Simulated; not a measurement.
# Honeycomb AlP monolayer in a perpendicular field

Aim: how the honeycomb AlP monolayer screens a field along its normal, and what the field does to its bands. A positive field points along +c.

Program: an electronic-structure code. Level of theory: plane-wave DFT, PBE-D3(BJ), built-in PAW. Results are calculated unless marked as measured.

### Step 1. The structure

The cell holds 2 atoms: 1 P and 1 Al. Cell: a = 3.940 Å, b = 3.940 Å, c = 31.600 Å, α = 90.0°, β = 90.0°, γ = 120.0°. Vacuum lies along c.

### Step 2. Relaxation

The starting cell is a guess, so the in-plane lattice and the atoms are relaxed first, with the slab cut off from its images along the normal.

Contents of input.yaml:

```yaml
crystal:
  lattice:
    - [3.94, 0.0, 0.0]
    - [-1.97, 3.4121400909, 0.0]
    - [0.0, 0.0, 31.5999999996]
  atoms:
    - { symbol: P, position: [0.6666666667, 0.3333333333, 0.4952531646] }
    - { symbol: Al, position: [0.3333333333, 0.6666666667, 0.5047468354] }
  periodic: [true, true, false]
kpoints:
  mp_grid: { grid: [12, 12, 1] }
hamiltonian:
  xc: pbe
  dispersion: d3bj
scf:
  occupations: { method: fermi_dirac, width: 0.05 }
  convergence: { dr2_threshold: 1.0e-09 }
relax:
  f_tol: 0.004
  max_steps: 90
  cell: {}
output:
  write_potential: true
  write_density: true
  volumetric_format: npy
```

Launch:

```bash
dft run input.yaml --threads 2 --pin off --max-ram 3072MiB --backend cpu --events-out ev --progress --plain --runs-dir out
```

Numbers of over 12 decimals in the logs are rounded to 6 here.

The log of the run:

```text
Warning: relax.cell: scf.convergence.dr2_threshold = 1e-9 eV is looser than the 1.88519181925e-10 eV advised for a relaxation that steers and ends on the stress (1e-10 eV for each atom of the cell: 2, times the square of relax.cell.stress_2d_tol = 0.05 N/m over 10.3 Å (the atoms' height at the walk's start and 5 Å past either face), 4.854e-2 GPa, over a crystal's default 0.05). What an SCF threshold leaves in a stress goes as its square root, and in the free energy as the threshold itself, and one threshold admits the most on a small cell: [figures from the program's tests cut] Set scf.convergence.dr2_threshold to 1.88519181925e-10 eV or tighter. [rest of the remark cut]
Engine: dft, aarch64-unknown-linux-gnu
Pseudopotentials: kind: paw
Pseudopotential: P, paw, valence charge 5, recommended cutoff 420 eV (normal), P.paw
Pseudopotential: Al, paw, valence charge 3, recommended cutoff 420 eV (normal), Al.paw
Functional definition: PBE
  parameter kappa = 0.804
  parameter beta = 0.066725
  exchange = pbe_x(kappa = kappa, mu = beta*pi^2/3)
  correlation = pbe_c(beta = beta)
Crystal: 2 atoms, lattice volume = 424.825 Å³
Basis set: ecut = 420 eV, 8385 PW (Γ), exchange–correlation on 54×54×432 points (8 copies of the dense FFT grid, shifted against one another)
Bands: 8, of which v1, the nominal top of the filled ones, is band 4 counted from 1 (3 counted from 0)
Symmetry: 6 space group operations
Space group: P3m1 (ITA 156), of the structure as read, at distance tolerance 7.5e-5 Å
k-points: 19 of 144 (time reversal used)
Non-local potential: P, projectors of the file, l = 0: 2, l = 1: 2, l = 2: 2
Non-local potential: Al, projectors of the file, l = 0: 2, l = 1: 2, l = 2: 1
PAW form: soft (Blöchl's): semilocal exchange-correlation on the pseudo side does not see the compensation charge
PAW one-centre angular grid: P, 110 points (default); XC on 64 Gauss nodes
PAW one-centre angular grid: Al, 110 points (default); XC on 64 Gauss nodes
Initial density: superposition of atomic densities (neutral atoms: chi_scale 0, normalization atom), corrected by the library's trained network
Initial wavefunctions: pseudopotential atomic-orbital guess
Functional: x = pbe(κ = 0.804, μ = 0.219515), c = pbe(β = 0.066725)
SCF iter   1: F=—  HF=-1293.630516 eV  |F-HF|=—  |Δ(HF+E_count)|=         —  Δρ=1.30e-3  dr2=1.49e-2  ethr=1.77e-3  ⟨swp⟩=10.7  Hψ=2020  notcnv=0
preconditioner: auto → none  [insulator: Δε(μ)=2.239 eV  Ē_g=8.689 eV  σ=0.050 eV  W_gap=1.00  n_scr=14 (ndim 8)  ℏωp=5.1 eV  f_vac=0.817  D(μ)=0.00/eV (n_scr^D=0)  ε∞_Penn≈1.3]
SCF iter   2: F=—  HF=-1293.630386 eV  |F-HF|=—  |Δ(HF+E_count)|=   1.30e-4  Δρ=6.03e-4  dr2=5.80e-3  ethr=1.86e-4  ⟨swp⟩=3.5  Hψ=474  notcnv=0
SCF iter   3: F=—  HF=-1293.629889 eV  |F-HF|=—  |Δ(HF+E_count)|=   4.97e-4  Δρ=2.84e-4  dr2=1.48e-3  ethr=7.25e-5  ⟨swp⟩=3.7  Hψ=342  notcnv=0
SCF iter   4: F=—  HF=-1293.629874 eV  |F-HF|=—  |Δ(HF+E_count)|=   1.48e-5  Δρ=1.41e-4  dr2=1.22e-4  ethr=1.85e-5  ⟨swp⟩=2.8  Hψ=268  notcnv=0
SCF iter   5: F=—  HF=-1293.629997 eV  |F-HF|=—  |Δ(HF+E_count)|=   1.22e-4  Δρ=4.41e-5  dr2=1.03e-5  ethr=1.52e-6  ⟨swp⟩=2.9  Hψ=302  notcnv=0
SCF iter   6: F=—  HF=-1293.630040 eV  |F-HF|=—  |Δ(HF+E_count)|=   4.34e-5  Δρ=7.44e-6  dr2=2.54e-7  ethr=1.29e-7  ⟨swp⟩=2.9  Hψ=321  notcnv=0
SCF iter   7: F=—  HF=-1293.630053 eV  |F-HF|=—  |Δ(HF+E_count)|=   1.32e-5  Δρ=1.25e-6  dr2=1.28e-8  ethr=3.17e-9  ⟨swp⟩=3.1  Hψ=295  notcnv=0
SCF iter   8: F=-1293.630053 eV  HF=-1293.630053 eV  |F-HF|=1.39e-10  |Δ(HF+E_count)|=   3.01e-8  Δρ=2.24e-7  dr2=2.75e-10  ethr=1.25e-11  ⟨swp⟩=9.5  Hψ=1096  notcnv=0
SCF 1 converged in 8 iterations: F = -1293.630053 eV  dr2 = 2.75e-10
  greatest PAW one-centre occupation: 0.781 electrons in one spin orbital (limit 2), on the P atom at site 0 (counted from 0), in its partial waves of l = 0
relax step   1: F+E_penalty+E_count = -1293.63005338 eV  Δ(F+E_penalty+E_count) = +0.000e0 eV  max|allowed force component| = 1.421e-1 eV/Å  Δτ_max = 0.0000 Å  P = -0.835 N/m  Ω = 424.825 Å³  fix = [c, alpha, beta]  reactions: c -0.000 N/m  (8 SCF iters, accepted)
Crystal: 2 atoms, lattice volume = 421.810 Å³
Basis set: ecut = 420 eV, 8337 PW (Γ), exchange–correlation on 54×54×432 points (8 copies of the dense FFT grid, shifted against one another)
Initial density: handed on by an earlier stage of this run
Initial wavefunctions: those handed on with the density
iter 1 solved again at ethr=9.02e-6 eV; its pass at ethr=3.10e-3 eV (dr2=7.22e-4 eV) is discarded
SCF iter   1: F=—  HF=-1293.636969 eV  |F-HF|=—  |Δ(HF+E_count)|=         —  Δρ=2.76e-4  dr2=7.47e-4  ethr=9.02e-6  ⟨swp⟩=3.1  Hψ=1713  notcnv=0
preconditioner: auto → none  [insulator: Δε(μ)=2.330 eV  Ē_g=8.783 eV  σ=0.050 eV  W_gap=1.00  n_scr=14 (ndim 8)  ℏωp=5.1 eV  f_vac=0.816  D(μ)=0.00/eV (n_scr^D=0)  ε∞_Penn≈1.3]
SCF iter   2: F=—  HF=-1293.636796 eV  |F-HF|=—  |Δ(HF+E_count)|=   1.73e-4  Δρ=1.19e-4  dr2=2.35e-4  ethr=9.02e-6  ⟨swp⟩=2.4  Hψ=218  notcnv=0
SCF iter   3: F=—  HF=-1293.636765 eV  |F-HF|=—  |Δ(HF+E_count)|=   3.12e-5  Δρ=7.20e-5  dr2=8.73e-5  ethr=2.94e-6  ⟨swp⟩=2.7  Hψ=233  notcnv=0
SCF iter   4: F=—  HF=-1293.636771 eV  |F-HF|=—  |Δ(HF+E_count)|=   6.14e-6  Δρ=3.50e-5  dr2=1.09e-5  ethr=1.09e-6  ⟨swp⟩=2.2  Hψ=206  notcnv=0
SCF iter   5: F=—  HF=-1293.636769 eV  |F-HF|=—  |Δ(HF+E_count)|=   1.83e-6  Δρ=1.03e-5  dr2=6.12e-7  ethr=1.36e-7  ⟨swp⟩=2.4  Hψ=210  notcnv=0
SCF iter   6: F=—  HF=-1293.636781 eV  |F-HF|=—  |Δ(HF+E_count)|=   1.15e-5  Δρ=2.33e-6  dr2=7.71e-8  ethr=7.66e-9  ⟨swp⟩=2.5  Hψ=243  notcnv=0
SCF iter   7: F=—  HF=-1293.636781 eV  |F-HF|=—  |Δ(HF+E_count)|=   4.94e-9  Δρ=5.76e-7  dr2=3.70e-9  ethr=9.63e-10  ⟨swp⟩=2.6  Hψ=232  notcnv=0
SCF iter   8: F=-1293.636781 eV  HF=-1293.636781 eV  |F-HF|=1.60e-10  |Δ(HF+E_count)|=  2.68e-10  Δρ=1.60e-7  dr2=2.28e-10  ethr=1.25e-11  ⟨swp⟩=11.2  Hψ=985  notcnv=0
SCF 2 converged in 8 iterations: F = -1293.636781 eV  dr2 = 2.28e-10
relax step   2: F+E_penalty+E_count = -1293.63678062 eV  Δ(F+E_penalty+E_count) = -6.727e-3 eV  max|allowed force component| = 1.005e-1 eV/Å  Δτ_max = 0.0123 Å  P = -0.402 N/m  Ω = 421.810 Å³  energy of the carried Pulay correction = +5.948e-5 eV  fix = [c, alpha, beta]  reactions: c -0.000 N/m  (8 SCF iters, accepted)
Crystal: 2 atoms, lattice volume = 419.611 Å³
Basis set: ecut = 420 eV, 8277 PW (Γ), exchange–correlation on 54×54×432 points (8 copies of the dense FFT grid, shifted against one another)
iter 1 solved again at ethr=4.57e-5 eV; its pass at ethr=3.10e-3 eV (dr2=3.65e-3 eV) is discarded
SCF iter   1: F=—  HF=-1293.643023 eV  |F-HF|=—  |Δ(HF+E_count)|=         —  Δρ=4.59e-4  dr2=3.77e-3  ethr=4.57e-5  ⟨swp⟩=2.4  Hψ=1769  notcnv=0
preconditioner: auto → none  [insulator: Δε(μ)=2.369 eV  Ē_g=8.846 eV  σ=0.050 eV  W_gap=1.00  n_scr=14 (ndim 8)  ℏωp=5.1 eV  f_vac=0.817  D(μ)=0.00/eV (n_scr^D=0)  ε∞_Penn≈1.3]
SCF iter   2: F=—  HF=-1293.642955 eV  |F-HF|=—  |Δ(HF+E_count)|=   6.81e-5  Δρ=3.39e-4  dr2=3.16e-3  ethr=4.57e-5  ⟨swp⟩=2.9  Hψ=312  notcnv=0
SCF iter   3: F=—  HF=-1293.642324 eV  |F-HF|=—  |Δ(HF+E_count)|=   6.31e-4  Δρ=1.56e-4  dr2=1.39e-4  ethr=3.95e-5  ⟨swp⟩=2.3  Hψ=209  notcnv=0
SCF iter   4: F=—  HF=-1293.642336 eV  |F-HF|=—  |Δ(HF+E_count)|=   1.22e-5  Δρ=5.95e-5  dr2=1.20e-5  ethr=1.74e-6  ⟨swp⟩=2.9  Hψ=260  notcnv=0
SCF iter   5: F=—  HF=-1293.642357 eV  |F-HF|=—  |Δ(HF+E_count)|=   2.05e-5  Δρ=1.03e-5  dr2=3.66e-7  ethr=1.50e-7  ⟨swp⟩=2.8  Hψ=250  notcnv=0
SCF iter   6: F=—  HF=-1293.642370 eV  |F-HF|=—  |Δ(HF+E_count)|=   1.29e-5  Δρ=9.04e-7  dr2=5.67e-9  ethr=4.57e-9  ⟨swp⟩=2.8  Hψ=274  notcnv=0
SCF iter   7: F=-1293.642370 eV  HF=-1293.642370 eV  |F-HF|=1.41e-10  |Δ(HF+E_count)|=   1.35e-9  Δρ=2.32e-7  dr2=1.93e-10  ethr=1.25e-11  ⟨swp⟩=12.4  Hψ=1080  notcnv=0
SCF 3 converged in 7 iterations: F = -1293.642370 eV  dr2 = 1.93e-10
  greatest PAW one-centre occupation: 0.779 electrons in one spin orbital (limit 2), on the P atom at site 0 (counted from 0), in its partial waves of l = 0
relax step   3: F+E_penalty+E_count = -1293.64236966 eV  Δ(F+E_penalty+E_count) = -5.589e-3 eV  max|allowed force component| = 4.004e-2 eV/Å  Δτ_max = 0.0357 Å  P = +0.071 N/m  Ω = 419.611 Å³  energy of the carried Pulay correction = +1.031e-4 eV  fix = [c, alpha, beta]  reactions: c +0.000 N/m  (7 SCF iters, accepted)
[...]
relax step   4: F+E_penalty+E_count = -1293.64543811 eV  Δ(F+E_penalty+E_count) = -3.068e-3 eV  max|allowed force component| = 6.479e-3 eV/Å  Δτ_max = 0.0755 Å  P = -0.059 N/m  Ω = 422.360 Å³  energy of the carried Pulay correction = +4.860e-5 eV  fix = [c, alpha, beta]  reactions: c -0.000 N/m  (8 SCF iters, accepted)
[...]
relax step   5: F+E_penalty+E_count = -1293.64560157 eV  Δ(F+E_penalty+E_count) = -1.635e-4 eV  max|allowed force component| = 2.136e-3 eV/Å  Δτ_max = 0.0165 Å  P = -0.004 N/m  Ω = 422.050 Å³  energy of the carried Pulay correction = +5.473e-5 eV  fix = [c, alpha, beta]  reactions: c -0.000 N/m  (7 SCF iters, accepted)
[...]
relax step   6: F+E_penalty+E_count = -1293.64562137 eV  Δ(F+E_penalty+E_count) = -1.980e-5 eV  max|allowed force component| = 2.276e-4 eV/Å  Δτ_max = 0.0090 Å  P = -0.008 N/m  Ω = 422.097 Å³  energy of the carried Pulay correction = +5.380e-5 eV  fix = [c, alpha, beta]  reactions: c -0.000 N/m  (6 SCF iters, accepted)
Initial wavefunctions: pseudopotential atomic-orbital guess (no wavefunctions were taken with the density)
iter 1 solved again at ethr=8.27e-7 eV; its pass at ethr=3.10e-3 eV (dr2=6.62e-5 eV) is discarded
SCF iter   1: F=—  HF=-1293.645519 eV  |F-HF|=—  |Δ(HF+E_count)|=         —  Δρ=2.06e-6  dr2=6.96e-9  ethr=8.27e-7  ⟨swp⟩=4.7  Hψ=2650  notcnv=0
eigensolver tolerance schedule: the retry pair's looser diagonalisation over-reported the residual by 9501.18 of it (diagonalisation noise at an unbounded share of the residual, at the tolerance the schedule requests for it); recorded, not acted on — ethr = c·dr2/N_el stays at c = 1.0e-1
SCF iter   2: F=—  HF=-1293.645569 eV  |F-HF|=—  |Δ(HF+E_count)|=   5.02e-5  Δρ=1.17e-6  dr2=2.48e-9  ethr=8.70e-11  ⟨swp⟩=5.2  Hψ=436  notcnv=0
SCF iter   3: F=-1293.645569 eV  HF=-1293.645569 eV  |F-HF|=2.87e-9  |Δ(HF+E_count)|=   2.01e-9  Δρ=8.13e-7  dr2=8.95e-10  ethr=1.25e-11  ⟨swp⟩=15.2  Hψ=1352  notcnv=0
SCF 7 converged in 3 iterations: F = -1293.645569 eV  dr2 = 8.95e-10
relax step   7: F+E_penalty+E_count = -1293.64556904 eV  Δ(F+E_penalty+E_count) = +5.233e-5 eV  max|allowed force component| = 2.296e-4 eV/Å  Δτ_max = 0.0000 Å  P = -0.009 N/m  Ω = 422.097 Å³  fix = [c, alpha, beta]  reactions: c -0.000 N/m  stress off target by 8.66e-3 N/m on what of the cell is left free  SCF on the basis re-selected at this cell (its energy is not comparable with the rows above)  (3 SCF iters)
basis re-selected at this cell: Δ(F+E_penalty+E_count) = +5.233e-5 eV, ΔP = -0.001 N/m vs the last step (what re-selecting the basis moved, of the pressure what is left beyond the Pulay correction that the steps carried, after the strain that the cell walked since its last selection, with what the two solves' SCF thresholds leave and, on support functions, any second-order correction that the steps lacked; it is no m [...]
WARN: The output density's exchange-correlation potential varies sharply where the density is thin. Do not read a vacuum level from v_tot or v_xc, or from such a field of the output density. On a cell that repeats whose density bears no net charge and no dipole along the vacuum's axis use v_es (v_loc + v_h of the components); under efield.dipole_correction with no amplitude use v_es + v_field, which holds any externa [...]
SCF converged after 3 iterations
Free energy (F): -1293.645569 eV
Harris-Foulkes:  -1293.645569 eV  (|F-HF|=2.87e-9)
Internal energy: -1293.645569 eV  (E = F + TS)
E sigma→0 (E₀):  -1293.645569 eV
Fermi energy:    -4.184955 eV
--- Per-component energies (eV) ---
  E_band       = -76.350381
  E_kinetic    = 91.708263
  E_local      = -3202.086190  (includes V_loc(G=0)·N_el)
  E_nonlocal   = 44.835233
  E_hartree    = 1544.315246
  E_xc         = -100.116693
  E_vxc        = -88.056762  (∫ρ·V_xc dr)
  E_paw        = -1036.918849  (= ΣΔE_a)
  E_vpaw       = -11.381137  (= ΣTr[D̂ρ^β])
  E_aug_tail   = 0.000001  (compensation charges beyond the density's cutoff)
  E_ewald      = 1364.868375
  E_disp       = -0.250955  (pairwise vdW)
  E_smearing   = -0.000000  (= −TS)
  E_closure    = 0.000000  (closes the sum)
  Σ components = -1293.645569   (vs F -1293.645569, Δ=0.00e0)
--- Forces (eV/Å), atoms counted from 1 ---
  atom   1  P      0.00000000    -0.00000000     0.00023085
  atom   2  Al     0.00000000     0.00000000    -0.00022838
  max |Σ_I F_I| component: 2.47e-6 eV/Å
--- 2D stress c σ (N/m, compression-positive) ---
       -0.008664       0.000000      -0.000000
        0.000000      -0.008664       0.000000
       -0.000000       0.000000      -0.000000
  P = ½ c Tr σ = -0.0087 N/m
--- Band table (eV; the first three rows and the last of 19) ---
  k-point 0: bands = ["-15.9630", "-7.2551", "-6.2971", "-6.2971", "-2.9667", "-0.9267", "-0.7851", "-0.7851"]
  k-point 1: bands = ["-15.9005", "-7.1863", "-6.7651", "-6.3875", "-2.6051", "-0.9389 (-0.9389°)", "-0.7174", "-0.5413"]
  k-point 2: bands = ["-15.7184", "-7.7339", "-6.9838", "-6.6102", "-2.2179", "-0.9841 (-0.9841°)", "-0.2036", "-0.1071"]
  k-point 18: bands = ["-14.4335", "-10.4152", "-8.8545", "-5.3533", "-2.6876", "0.0493", "0.5619", "0.9798"]
  ° read free of the cell's end (the report's vacuum.weakly_bound_levels)
--- Relaxed structure (6 steps of the walk, 6 accepted, 1 SCFs on fresh bases) ---
  F+E_penalty+E_count = -1293.64556904 eV   max|allowed force component| = 2.296e-4 eV/Å   (the final SCF, on the basis selected at the relaxed cell)
  cell:  # Å, volume = 422.0972 Å³
    - [3.927330, 0, 0]
    - [-1.963665, 3.401167, 0]
    - [0, 0, 31.5999999996]
  atoms:
    - { symbol: P, position: [0.666667, 0.333333, 0.499965] }
    - { symbol: Al, position: [0.333333, 0.666667, 0.500035] }
```

The job ended after 27 s (2 threads of Arm Neoverse V2, shared host; peak memory 0.52 GiB; 51 s of CPU time).

Relaxation path:

| step | energy less that of the first step (eV) | largest force component (eV/Å) | volume (Å³) |
| --- | --- | --- | --- |
| 1 | 0.0000 | 0.1421 | 424.83 |
| 2 | -0.0067 | 0.1005 | 421.81 |
| 3 | -0.0123 | 0.0400 | 419.61 |
| 4 | -0.0154 | 0.0065 | 422.36 |
| 5 | -0.0155 | 0.0021 | 422.05 |
| 6 | -0.0156 | 0.0002 | 422.10 |
| 7* | -0.0155 | 0.0002 | 422.10 |

Relaxation steps marked * repeat the geometry before them on a plane-wave basis chosen anew for their cell, so energy and pressure can jump there.

Forces are held to the 6 operations that the run works with; a distortion that breaks them can't arise in this run.

| cell as run | before | after | change |
| --- | --- | --- | --- |
| a (Å) | 3.940 | 3.927 | -0.3 % |
| b (Å) | 3.940 | 3.927 | -0.3 % |

The atoms that moved most (Å, along periodic axes as changes of fractional coordinates times the final cell, across vacuum about the mean position):

| atom | dx | dy | dz | length |
| --- | --- | --- | --- | --- |
| P1 | 0.000 | 0.000 | 0.149 | 0.149 |
| Al2 | 0.000 | 0.000 | -0.149 | 0.149 |

Final coordinates:

```
P Al
1.0
     3.92733    0.00000    0.00000
    -1.96366    3.40117    0.00000
     0.00000    0.00000   31.60000
P Al
1 1
Direct
  0.66667 0.33333 0.49997
  0.33333 0.66667 0.50003
```

This step gave:

| Item | Value |
| --- | --- |
| gap on the k-mesh | 2.349 eV |

The lattice constant a goes from 3.940 to 3.927 Å.

[end of part 1 of 2]

[Logs are printed without paths, hosts, clocks, repeated set-up lines and the standing remarks that a program may print on its own settings, such as how far it seeks lower states.]

[Hosts, paths, dates, database ids (printed as entryN), source tags and the programs' standing remarks are cut or masked in the printed files.]

[Maps of the electrostatic potential energy from the program leave out the sawtooth potential of an applied field or a dipole correction, so their vacuum need not be flat; planar profiles and work functions include it.]
